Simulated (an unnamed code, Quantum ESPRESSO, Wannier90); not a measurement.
# zigzag Na chain, bond 3.30 Å, width 1.6 Å: Wannier functions and conductance, part 3 of 5

How many channels does the wire offer, and does a small Wannier basis get them right? The wire: zigzag Na chain, bond 3.30 Å, width 1.6 Å.

Quantum ESPRESSO 7.5 and Wannier90 3.1.0; plane-wave DFT, PBE, GBRV ultrasoft pseudopotentials; cross-check by the unnamed code with PAW datasets.

So far. Step 2 (SCF with pw.x): The run needed 9 iterations to bring the estimated error under 1e-07 Ry; the largest force on any atom, held or free, is 0.10 eV/Å.

## Step 6: Wannier functions and transport

Level of this step: maximally localised Wannier functions and ballistic conductance; plane-wave DFT, PBE, GBRV ultrasoft pseudopotentials (Wannier90).

After disentangling and localising, transport_mode = bulk builds principal layers from hoppings within dist_cutoff and counts open channels.

Contents of wan.win:

```
num_wann = 2
num_bands = 17
num_iter = 200
num_print_cycles = 20
conv_tol = 1e-8
conv_window = 5
guiding_centres = true
dis_num_iter = 1500
dis_conv_tol = 1e-8
dis_win_min = -12.9627
dis_win_max = 7.0373
dis_froz_max = -0.4627
search_shells = 120
fermi_energy = -1.9627

transport = true
transport_mode = bulk
one_dim_axis = z
dist_cutoff = 17.22
dist_cutoff_mode = one_dim
tran_win_min = -4.0
tran_win_max = 2.0
tran_energy_step = 0.02

bands_plot = true
bands_num_points = 96
begin kpoint_path
G 0.0 0.0 0.0 Z 0.0 0.0 0.5
end kpoint_path

begin projections
Na:s
end projections

begin unit_cell_cart
ang
  9.0000000000 0.0000000000 0.0000000000
  0.0000000000 8.0000000000 0.0000000000
  0.0000000000 0.0000000000 5.7723478759
end unit_cell_cart

begin atoms_frac
  Na -0.0888888889 0.0000000000 0.0000000000
  Na 0.0888888889 0.0000000000 0.5000000000
end atoms_frac

mp_grid = 1 1 6
begin kpoints
  0.0 0.0 0.0000000000
  0.0 0.0 0.1666666667
  0.0 0.0 0.3333333333
  0.0 0.0 0.5000000000
  0.0 0.0 0.6666666667
  0.0 0.0 0.8333333333
end kpoints
```

Launch:

```console
$ OMP_NUM_THREADS=1 wannier90.x wan > wan.run.log
```

Log:

```text
[banner, memory and clock lines left out]
+---------------------------------------------------+
             |                                                   |
             |                   WANNIER90                       |
             |                                                   |
             +---------------------------------------------------+
             |                                                   |
             |        Welcome to the Maximally-Localized         |
             |        Generalized Wannier Functions code         |
             |                             |
             |                                                   |
             |                                                   |
             |  Wannier90 Developer Group:                       |
             |    Giovanni Pizzi    (EPFL)                       |
             |    Valerio Vitale    (Cambridge)                  |
             |    David Vanderbilt  (Rutgers University)         |
             |    Nicola Marzari    (EPFL)                       |
             |    Ivo Souza         (Universidad del Pais Vasco) |
             |    Arash A. Mostofi  (Imperial College London)    |
             |    Jonathan R. Yates (University of Oxford)       |
             |                                                   |
             |  For the full list of Wannier90 3.x authors,      |
             |  please check the code documentation and the      |
             |  README on the GitHub page of the code            |
             |                                                   |
             |                                                   |
             |                                                   |
             |  [ref] "Wannier90 as a community code:            |
             |        new features and applications",            |
             |        165902 (2020).                             |
             |            |
             |                                                   |
             |  in any publications arising from the use of      |
             |                                                   |
             |  [ref] "Maximally Localized Generalised Wannier   |
             |         Functions for Composite Energy Bands"     |
             |         N. Marzari and D. Vanderbilt              |
             |         Phys. Rev. B 56 12847 (1997)              |
             |                                                   |
             |  [ref] "Maximally Localized Wannier Functions     |
             |         for Entangled Energy Bands"               |
             |         I. Souza, N. Marzari and D. Vanderbilt    |
             |         Phys. Rev. B 65 035109 (2001)             |
             |                                                   |
             |                                                   |
             | Copyright (c) 1996-2020                           |
             |        The Wannier90 Developer Group and          |
             |        individual contributors                    |
             |                                                   |
             |      Release: 3.1.0        5th March    2020      |
             |                                                   |
             | This program is free software; you can            |
             | redistribute it and/or modify it under the terms  |
             | of the GNU General Public License as published by |
             | the Free Software Foundation; either version 2 of |
             | the License, or (at your option) any later version|
             |                                                   |
             | This program is distributed in the hope that it   |
             | will be useful, but WITHOUT ANY WARRANTY; without |
             | even the implied warranty of MERCHANTABILITY or   |
             | FITNESS FOR A PARTICULAR PURPOSE. See the GNU     |
             | General Public License for more details.          |
             |                                                   |
             | You should have received a copy of the GNU General|
             | Public License along with this program; if not,   |
             | write to the Free Software Foundation, Inc.,      |
             | 675 Mass Ave, Cambridge, MA 02139, USA.           |
             |                                                   |
             +---------------------------------------------------+
[date or host left out]
             +---------------------------------------------------+

 ******************************************************************************
 * -> Using CODATA 2006 constant values                                       *
 *    (                      *
 * -> Using Bohr value from CODATA                                            *
 ******************************************************************************

 Running in serial (with parallel executable)

                                    ------
                                    SYSTEM
                                    ------

                              Lattice Vectors (Ang)
                    a_1     9.000000   0.000000   0.000000
                    a_2     0.000000   8.000000   0.000000
                    a_3     0.000000   0.000000   5.772348

                   Unit Cell Volume:     415.60905  (Ang^3)

                        Reciprocal-Space Vectors (Ang^-1)
                    b_1     0.698132   0.000000   0.000000
                    b_2     0.000000   0.785398   0.000000
                    b_3     0.000000   0.000000   1.088497

 *----------------------------------------------------------------------------*
 |   Site       Fractional Coordinate          Cartesian Coordinate (Ang)     |
 +----------------------------------------------------------------------------+
 | Na   1  -0.08889   0.00000   0.00000   |   -0.80000   0.00000   0.00000    |
 | Na   2   0.08889   0.00000   0.50000   |    0.80000   0.00000   2.88617    |
 *----------------------------------------------------------------------------*
                                ------------
                                K-POINT GRID
                                ------------

             Grid size =  1 x  1 x  6      Total points =    6

 *---------------------------------- MAIN ------------------------------------*
 |  Number of Wannier Functions               :                 2             |
 |  Number of Objective Wannier Functions     :                 2             |
 |  Number of input Bloch states              :                17             |
[...]
+----------------------------------------------------------------------------+
 |                           b_k Directions (Ang^-1)                          |
 |                           -----------------------                          |
 |            No.           x           y           z                         |
 |            ---        --------------------------------                     |
 |             1         0.000000    0.000000    0.181416                     |
 |             2         0.698132    0.000000    0.000000                     |
 |             3         0.000000    0.785398    0.000000                     |
 +----------------------------------------------------------------------------+

 *============================================================================*

 Starting a new Wannier90 calculation ...

 Reading overlaps from wan.mmn    :  Created on   at 18:17:53

 Reading projections from wan.amn :  Created on   at 18:17:53

 *------------------------------- DISENTANGLE --------------------------------*
 +----------------------------------------------------------------------------+
 |                              Energy  Windows                               |
 |                              ---------------                               |
 |                   Outer:  -12.96270  to    7.03730  (eV)                   |
 |                   Inner:  -12.96270  to   -0.46270  (eV)                   |
 +----------------------------------------------------------------------------+
   Number of target bands to extract:    2

                   Unitarised projection of Wannier functions
   A_mn = <psi_m|g_n> --> S = A.A^+ --> U = S^-1/2.A
   In dis_project... done
   Using an inner window (linner = T)
   In dis_proj_froz... done

                   Extraction of optimally-connected subspace
 +---------------------------------------------------------------------+<-- DIS
 |  Iter     Omega_I(i-1)      Omega_I(i)      Delta (frac.)           |<-- DIS
 +---------------------------------------------------------------------+<-- DIS
       1      13.66140427      13.66140427       0.000E+00              <-- DIS
       2      13.66140427      13.66140427       0.000E+00              <-- DIS
       3      13.66140427      13.66140427       0.000E+00              <-- DIS

             <<<      Delta < 1.000E-08  over  3 iterations     >>>
             <<< Disentanglement convergence criteria satisfied >>>

        Final Omega_I    13.66140427 (Ang^2)

 +----------------------------------------------------------------------------+

 Writing checkpoint file wan.chk... done

 *------------------------------- WANNIERISE ---------------------------------*
 +--------------------------------------------------------------------+<-- CONV
 | Iter  Delta Spread     RMS Gradient      Spread (Ang^2)            |<-- CONV
 +--------------------------------------------------------------------+<-- CONV

 Initial State
  WF centre and spread    1  ( -0.812200, -0.000000, -0.000000 )     8.42278573
  WF centre and spread    2  (  0.812200, -0.000000,  2.886174 )     8.42278143
  Sum of centres and spreads (  0.000000, -0.000000,  2.886174 )    16.84556716

      0     0.168E+02     0.0000000000       16.8455671568       0.00  <-- CONV
        O_D=      0.7560719 O_OD=      2.4280910 O_TOT=     16.8455672 <-- SPRD
 Cycle:      1
  WF centre and spread    1  ( -0.812200, -0.000000, -0.000000 )     8.42278575
  WF centre and spread    2  (  0.812200, -0.000000,  2.886174 )     8.42278141
  Sum of centres and spreads (  0.000000, -0.000000,  2.886174 )    16.84556716

      1    -0.497E-13     0.0000018953       16.8455671568       0.00  <-- CONV
        O_D=      0.7560719 O_OD=      2.4280910 O_TOT=     16.8455672 <-- SPRD
 Delta: O_D=  0.1187939E-13 O_OD= -0.6039613E-13 O_TOT= -0.4973799E-13 <-- DLTA

             <<<     Delta < 1.000E-08  over  5 iterations     >>>
             <<< Wannierisation convergence criteria satisfied >>>

 Final State
  WF centre and spread    1  ( -0.812200, -0.000000,  0.000000 )     8.42278749
  WF centre and spread    2  (  0.812200, -0.000000,  2.886174 )     8.42277967
  Sum of centres and spreads ( -0.000000, -0.000000,  2.886174 )    16.84556716

         Spreads (Ang^2)       Omega I      =    13.661404266
        ================       Omega D      =     0.756071879
                               Omega OD     =     2.428091012
    Final Spread (Ang^2)       Omega Total  =    16.845567157

 Writing checkpoint file wan.chk... done

 *---------------------------------------------------------------------------*
 |                               PLOTTING                                    |
 *---------------------------------------------------------------------------*

 Translated centres
    translation centre in fractional coordinate:  0.000000  0.000000  0.250000
  WF centre     1  ( -0.812200, -0.000000,  0.000000 )
  WF centre     2  (  0.812200, -0.000000,  2.886174 )

 Calculating interpolated band-structure

 *---------------------------------------------------------------------------*
 |                              TRANSPORT                                    |
 *---------------------------------------------------------------------------*

 Calculation of Quantum Conductance and DoS: bulk mode

 Maximum imaginary part of the real-space Hamiltonian:     0.000000

     Maximum real part of the real-space Hamiltonian at each lattice point
            Lattice point R           Max |H_ij(R)|
                  -4                     0.000000
                  -3                     0.020444
                  -2                     0.046612
                  -1                     0.670810
                   0                     1.858915
                   1                     0.670810
                   2                     0.046612
                   3                     0.020444
                   4                     0.000000

 Number of unit cells inside the principal layer:     3
 Number of Wannier Functions inside the principal layer:     6

 Calculating quantum conductance and density of states... done

 All done: wannier90 exiting
[key lines of the parts left out:]
|  Fermi energy (eV)                         :            -1.963             |
```

This step gave:

* lead channels at the Fermi level, one spin: 1.0000
* total spread: 16.85 Å²
* gauge-invariant spread: 13.66 Å²
* largest misfit to plane-wave levels between mesh points, inside the frozen window: 0.09695 eV

Per spin. Table of quantum conductance of the perfect wire, open channels by energy, zero at the Fermi level:

energy (eV), quantum conductance of the perfect wire, open channels and a bar:
```
   -1.200       0.00 
   -1.020       1.00 ##############################
   -0.800       1.00 ##############################
   -0.600       1.00 ##############################
   -0.400       1.00 ##############################
   -0.200       1.00 ##############################
    0.000       1.00 ##############################
    0.200       1.00 ##############################
    0.400       1.00 ##############################
    0.600       1.00 ##############################
    0.800       1.00 ##############################
    1.000       1.00 ##############################
    1.200       1.00 ##############################
    1.400       0.00
```

Wannier functions:

```tsv
no.	x (Å)	y (Å)	z (Å)	spread (Å²)
1	-0.8122	0	0	8.423
2	0.8122	0	2.886	8.423
```

The electronic bands at the labelled points (eV, zero at the Fermi level; # counts the bands kept):

```tsv
point	#1	#2
Γ	-1.15	1.27
halfway	-0.86	1.22
Z	-0.01	-0.01
```

The electronic bands as a text plot (rows in eV):

```
    1.3 |  ************************
    1.2 |**                        ****
    1.1 |                              **
    1.0 |                                ***
    0.9 |                                   **
    0.8 |                                     **
    0.7 |                                       ***
    0.6 |                                          **
    0.5 |                                            **
    0.4 |                                              **
    0.3 |                                                **
    0.2 |                                                  ***
    0.1 |                                                     ***
    0.0 |                                                      **
   -0.1 |                                                   ***
   -0.3 |                                                ***
   -0.4 |                                             ***
   -0.5 |                                          ***
   -0.6 |                                      ****
   -0.7 |                                  ****
   -0.8 |                             *****
   -0.9 |                        *****
   -1.0 |                 *******
   -1.1 |*****************
         Γ                                                      Z
```

Bands and channels are those of the Wannier model: bands that were not projected, and all outside the frozen window, are missing or only approximate.

## Step 7: Neighbour list from wannier90 -pp, with dis_num_iter = 10

How much does a setting matter? One run is repeated with a change.

wan_w.win is the input of step 6 with these lines changed:

```diff
@@ -7,3 +7,3 @@
 guiding_centres = true
-dis_num_iter = 1500
+dis_num_iter = 10
 dis_conv_tol = 1e-8
```

Launch:

```console
$ OMP_NUM_THREADS=1 wannier90.x -pp wan_w > wan_w.pp.log
```

## Step 8: Overlaps and projections

The same post-processing, on the changed run.

Contents of wan_w.p2w.in:

```
&inputpp
  prefix = 'nscf'
  outdir = './out'
  seedname = 'wan_w'
  write_mmn = .true.
  write_amn = .true.
  write_unk = .false.
/
```

Launch:

```console
$ OMP_NUM_THREADS=1 mpirun -n 2 pw2wannier90.x -in wan_w.p2w.in > wan_w.p2w.out
```

(Continued in part 4 of 5.)

[Logs are printed without paths, hosts, clocks, repeated set-up lines and the standing remarks that a program may print on its own settings, such as how far it seeks lower states.]

[Hosts, paths, dates, database ids (printed as entryN), source tags and the programs' standing remarks are cut or masked in the printed files.]

[Maps of the electrostatic potential energy from the unnamed code leave out the sawtooth potential of an applied field or a dipole correction, so their vacuum need not be flat; planar profiles and work functions include it.]
